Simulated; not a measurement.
# Simulated STM of Pb(111)-c(4x2)-Ce surface alloy, part 3 of 3

Aim: Tersoff-Hamann images and vacuum spectra of Pb(111)-c(4x2)-Ce surface alloy.

Plane-wave DFT, LDA, built-in PAW (the session's first sound run).

So far, work function, upper face (eV): step 2 (relaxing the slab) 3.74; step 3 (band densities for the images) 3.72.

### 4. The same run with other settings

Level of this step: plane-wave DFT, LDA, built-in PAW; Tersoff-Hamann images.

A run with a changed input: it repeats the earlier run that gave the images with kpoints.mp_grid.grid from [10, 10, 1] to [2, 3, 1]; its output block differs too.

Contents of input.yaml:

```yaml
crystal:
  lattice:
    - [7.0003571337, 0.0, 0.0]
    - [0.0, 6.0624871134, 0.0]
    - [0.0, 0.0, 26.8016514975]
  atoms:
    - { symbol: Pb, position: [0.0, 0.0, 0.3171446357] }
    - { symbol: Pb, position: [0.25, 0.5, 0.3171446357] }
    - { symbol: Pb, position: [0.5, 0.0, 0.3171446357] }
    - { symbol: Pb, position: [0.75, 0.5, 0.3171446357] }
    - { symbol: Pb, position: [0.0, 0.66666667, 0.4237755212] }
    - { symbol: Pb, position: [0.25, 0.16666667, 0.4237755212] }
    - { symbol: Pb, position: [0.5, 0.66666667, 0.4237755212] }
    - { symbol: Pb, position: [0.75, 0.16666667, 0.4237755212] }
    - { symbol: Pb, position: [0.0068658759, 0.3248558015, 0.5274575123] }
    - { symbol: Pb, position: [0.25, 0.8275371279, 0.5333970308] }
    - { symbol: Pb, position: [0.4931341241, 0.3248558015, 0.5274575123] }
    - { symbol: Pb, position: [0.75, 0.852186827, 0.5286821534] }
    - { symbol: Pb, position: [-0.0070177399, -0.0008379099, 0.6306347522] }
    - { symbol: Pb, position: [0.25, 0.504636621, 0.6314431472] }
    - { symbol: Pb, position: [0.5070177399, -0.0008379099, 0.6306347522] }
    - { symbol: Ce, position: [0.75, 0.4993803321, 0.6222239702] }
kpoints:
  mp_grid: { grid: [2, 3, 1] }
hamiltonian:
  xc: lda
scf:
  occupations: { method: fermi_dirac, width: 0.05 }
  convergence: { dr2_threshold: 1.0e-09 }
  n_extra_bands: 31
efield:
  axis: 3
  dipole_correction: true
  ramp_position: 0.97
  ramp_width: 0.06
output:
  band_densities: [{ e_range: [-0.7, 0] }, { e_range: [0, 0.7] }]
  write_potential: true
  write_density: true
  volumetric_format: npy
```

The run is started by

```sh
> dft run input.yaml --threads 4 --pin off --max-ram 6144MiB --backend cpu --events-out ev --progress --plain --runs-dir out
```

Numbers of over 12 decimals in the logs are rounded to 6 here.

The program printed:

```text
[...]
Crystal: 16 atoms, lattice volume = 1137.451 Å³
Basis set: ecut = 420 eV, 22327 PW (Γ)
Bands: 142, of which v1, the nominal top of the filled ones, is band 111 counted from 1 (110 counted from 0)
Symmetry: 2 space group operations
[...]
k-points: 4 of 6 (time reversal used)
[...]
SCF iter   1: F=—  HF=-180430.646104 eV  |F-HF|=—  |Δ(HF+E_count)|=         —  Δρ=8.70e-3  dr2=2.82e0  ethr=1.77e-3  p=0.069 e·Å  D=1.09e-2 V/Å  ΔV_dip=-0.29 eV  dr2_dipole=9.34e-1  V_vac-E_F(+/−)=3.85/4.15 eV  ⟨swp⟩=6.8  Hψ=2338  notcnv=0  defer=22
[...]
SCF iter  15: F=-180430.565879 eV  HF=-180430.565879 eV  |F-HF|=2.91e-10  |Δ(HF+E_count)|=  8.44e-10  Δρ=2.08e-7  dr2=4.02e-10  ethr=1.00e-12  p=0.085 e·Å  D=1.36e-2 V/Å  ΔV_dip=-0.36 eV  dr2_dipole=4.24e-12  V_vac-E_F(+/−)=3.72/4.09 eV  ⟨swp⟩=13.8  Hψ=2818  notcnv=0
SCF 1 converged in 15 iterations: F = -180430.565879 eV  dr2 = 4.02e-10
[...]
SCF converged after 15 iterations
Free energy (F): -180430.565879 eV
[...]
Internal energy: -180430.418980 eV  (E = F + TS)
E sigma→0 (E₀):  -180430.492430 eV
Entropy (-TS):   -0.146900 eV (-9.181 meV/atom)
Fermi energy:    2.404904 eV
Dipole field:    D = 0.013574 V/Å  (p = 0.085326 e·Å, saw-weighted, corrected)
Work function:   Φ+ = 3.7237 eV   Φ− = 4.0875 eV
[...]
--- Band table (eV) ---
  k-point 0: bands = [... 107 lower, 1.2400, 1.6283, 1.8824, 2.1764, 2.4758, 2.5462, 2.5928, 2.6090, ... 27 higher]
  k-point 1: bands = [... 107 lower, 1.8621, 2.1882, 2.3488, 2.5044, 2.5667, 2.6214, 2.6282, 2.6673, ... 27 higher]
  k-point 2: bands = [... 107 lower, 1.6046, 1.7161, 1.9724, 2.1519, 2.4073, 2.4894, 2.5148, 2.6153, ... 27 higher]
  k-point 3: bands = [... 107 lower, 1.7806, 2.0227, 2.1484, 2.2690, 2.4203, 2.5201, 2.5655, 2.6084, ... 27 higher]
--- Band densities, each state counted as filled ---
  window                                       electrons  max residual (eV)  cut levels
  e_range: [-0.7, 0]                            6.333333             2.7e-6           0
  e_range: [0, 0.7]                            18.333333             5.3e-5           0
```

Elapsed: 26 s, on 4 threads of AMD EPYC 7B13 (Zen 3), shared host; peak memory 2.7 GiB.

```tsv
quantity	this run	earlier run	difference
work function, upper face (eV)	3.724	3.719	0.0049
work function, lower face (eV)	4.087	4.085	0.0024
dipole along the normal (e·Å)	0.08533	0.08590	-5.8e-4
decay constant at -0.7 V (Å⁻¹)	1.124	1.131	-0.0078
corrugation at -0.7 V, setpoint from 2.5 Å (Å)	0.6647	0.5691	0.096
decay constant at +0.7 V (Å⁻¹)	0.9409	0.9671	-0.026
corrugation at +0.7 V, setpoint from 2.5 Å (Å)	1.193	1.034	0.16
```

What moves beyond 0.01 in its unit (for the dipole 0.5 % and 5e-5 e·Å, for corrugations under 0.1 Å a tenth of their size): corrugation at +0.7 V, setpoint from 2.5 Å (+0.159 Å), corrugation at -0.7 V, setpoint from 2.5 Å (+0.0956 Å), decay constant at +0.7 V (-0.0262 Å⁻¹) and dipole along the normal (-0.000576 e·Å).

The change shows in the results, which are not taken further.

### 5. The same run with other settings

Another changed input: it repeats the earlier run that gave the images with kpoints.mp_grid.grid from [10, 10, 1] to [7, 7, 1] and total_charge to 1; its output block differs too.

Changes to input.yaml since step 4:

```diff
@@ -23,3 +23,3 @@
 kpoints:
-  mp_grid: { grid: [2, 3, 1] }
+  mp_grid: { grid: [7, 7, 1] }
 hamiltonian:
@@ -40 +40,2 @@
   volumetric_format: npy
+total_charge: 1
```

The program printed:

```text
Error: efield: with total_charge ≠ 0 without external_charges — the saw-weighted dipole of a charged cell depends on the ramp position (the isolated-slab reference a dipole correction restores does not exist for a charged slab), so the field energy is ill-defined under the jellium convention; neutralise the cell or drop the efield: block, which crystal.periodic lets a charged slab do
```

Run time: 0.03 s. Hardware: 4 threads; peak memory 0.044 GiB.

The program refused the input before any cycle.

The program's message: “Error: efield: with total_charge ≠ 0 without external_charges — the saw-weighted dipole of a charged cell depends on the ramp position (the isolated-slab reference a dipole correction restores does no …”

### 6. What came out

```
work function                                                         : 3.72 eV
filled states, sample bias -0.2 V, setpoint the mean density at 2.5 Å : corrugation 0.50 Å, highest over Pb
filled states, sample bias -0.2 V, setpoint the mean density at 4 Å   : corrugation 0.39 Å, highest 1.8 Å off the nearest upper atom (Pb)
filled states, sample bias -0.7 V, setpoint the mean density at 2.5 Å : corrugation 0.57 Å, highest over Pb
filled states, sample bias -0.7 V, setpoint the mean density at 4 Å   : corrugation 0.33 Å, highest over Pb
filled states, sample bias -1.5 V, setpoint the mean density at 2.5 Å : corrugation 0.71 Å, highest over Pb
filled states, sample bias -1.5 V, setpoint the mean density at 4 Å   : corrugation 0.39 Å, highest over Pb
empty states, sample bias +0.2 V, setpoint the mean density at 2.5 Å  : corrugation 0.72 Å, highest over Ce
empty states, sample bias +0.2 V, setpoint the mean density at 4 Å    : corrugation 0.50 Å, highest 1.9 Å off the nearest upper atom (Pb)
empty states, sample bias +0.7 V, setpoint the mean density at 2.5 Å  : corrugation 1.0 Å, highest over Ce
empty states, sample bias +0.7 V, setpoint the mean density at 4 Å    : corrugation 0.70 Å, highest over Ce
empty states, sample bias +1.5 V, setpoint the mean density at 2.5 Å  : corrugation 0.99 Å, highest over Ce
empty states, sample bias +1.5 V, setpoint the mean density at 4 Å    : corrugation 0.58 Å, highest over Ce
```

**Reading.** The bright spots lie over Pb or, by bias and height, over a site between the upper atoms in the filled states and over Ce or, by bias and height, over a site between the upper atoms in the empty states, with corrugations from 0.33 to 1.0 Å. Atoms moved by up to 1.6 Å in the relaxation, so the end structure is to be read from its coordinates and not from the name. Between 3 and 5 Å the density falls as exp(−2κz) with κ from 0.86 to 1.13 Å⁻¹, so the current drops by a factor of 5.6 to 9.6 per ångström. The Tersoff-Hamann model takes an s-wave tip and leaves out forces between tip and sample. Images nearer than 3 Å are at the edge of what it can describe. The in-plane cell was held at the value typed in, not relaxed. The main runs have no spin polarisation; a magnetic state could lie lower and would change these results. Spin-orbit coupling is left out, which matters for the bands of elements this heavy.

[Logs are printed without paths, hosts, clocks, repeated set-up lines and the standing remarks that a program may print on its own settings, such as how far it seeks lower states.]

[Hosts, paths, dates, database ids (printed as entryN), source tags and the programs' standing remarks are cut or masked in the printed files.]
